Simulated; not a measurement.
## Simulated STM of Ni monolayer on Ru(0001), started ferromagnetic: cost of one run

Plane-wave DFT, LDA, built-in PAW; Tersoff-Hamann images, but for the change named below. The cell holds 10 atoms.

Input file input.yaml:

```yaml
crystal:
  lattice:
    - [5.4, 0.0, 0.0]
    - [1.35, 2.3382685902, 0.0]
    - [0.0, 0.0, 25.3602652055]
  atoms:
    - { symbol: Ru, position: [0.0, 0.0, 0.3351699965] }
    - { symbol: Ru, position: [0.5, 0.0, 0.3351699965] }
    - { symbol: Ru, position: [0.33333333, 0.66666667, 0.4194908813] }
    - { symbol: Ru, position: [0.83333333, 0.66666667, 0.4194908813] }
    - { symbol: Ru, position: [-6.6e-09, 6.6e-09, 0.5045313399] }
    - { symbol: Ru, position: [0.4999999934, 6.6e-09, 0.5045313399] }
    - { symbol: Ru, position: [0.3333333271, 0.6666666729, 0.5881230199] }
    - { symbol: Ru, position: [0.8333333271, 0.6666666729, 0.5881230199] }
    - { symbol: Ni, position: [-9.7e-09, 9.7e-09, 0.6672480933], spin: 3.0 }
    - { symbol: Ni, position: [0.4999999903, 9.7e-09, 0.6672480933], spin: 3.0 }
magnetization:
  spin_polarized: true
kpoints:
  mp_grid: { grid: [12, 24, 1] }
hamiltonian:
  xc: lda
scf:
  occupations: { method: fermi_dirac, width: 0.05 }
  convergence: { dr2_threshold: 1.0e-09 }
  n_extra_bands: 22
efield:
  axis: 3
  dipole_correction: true
  ramp_position: 0.97
  ramp_width: 0.06
output:
  band_densities: [{ e_range: [-0.5, 0] }, { e_range: [0, 0.5] }]
  write_potential: true
  write_density: true
  volumetric_format: npy
```

Started as:

```bash
$ dft run input.yaml --threads 4 --pin off --max-ram 12288MiB --backend cpu --events-out ev --progress --plain --runs-dir out
```

The cutoff in use is 420 eV. For reference, a run of the same kind (10 atoms, 85 k-points, 104 bands, 10,749 plane waves and two spins; 54 SCF cycles) took 24 min and 8.5 GiB on the same hardware.

Q: Estimate wall time and peak memory on 4 threads of Arm Neoverse V1, shared host.

A cutoff of 420 eV is a sphere of radius 10.5 Å⁻¹, so a cell of 320 Å³ holds about V·G³/6π² = 6,258 plane waves. Symmetry cuts the 12×24×1 mesh from 288 to 85 points. The run has 85 k-points, 104 bands, 6,259 plane waves and two spins. Taking the work of a cycle as k-points × spins × bands × plane waves, that is 0.58 times the reference, or 14 min at the reference's 54 cycles. The run needed 52 SCF cycles, which makes it about 13 min. One copy of the wavefunctions takes 1.6 GiB at 16 bytes a coefficient, against 2.8 GiB in the reference; grids, projectors and work arrays come on top. Measured: about 14 min, with a peak of 5.2 GiB. The estimate holds within 25 %.

[Logs are printed without paths, hosts, clocks, repeated set-up lines and the standing remarks that a program may print on its own settings, such as how far it seeks lower states.]

[Hosts, paths, dates, database ids (printed as entryN), source tags and the programs' standing remarks are cut or masked in the printed files.]
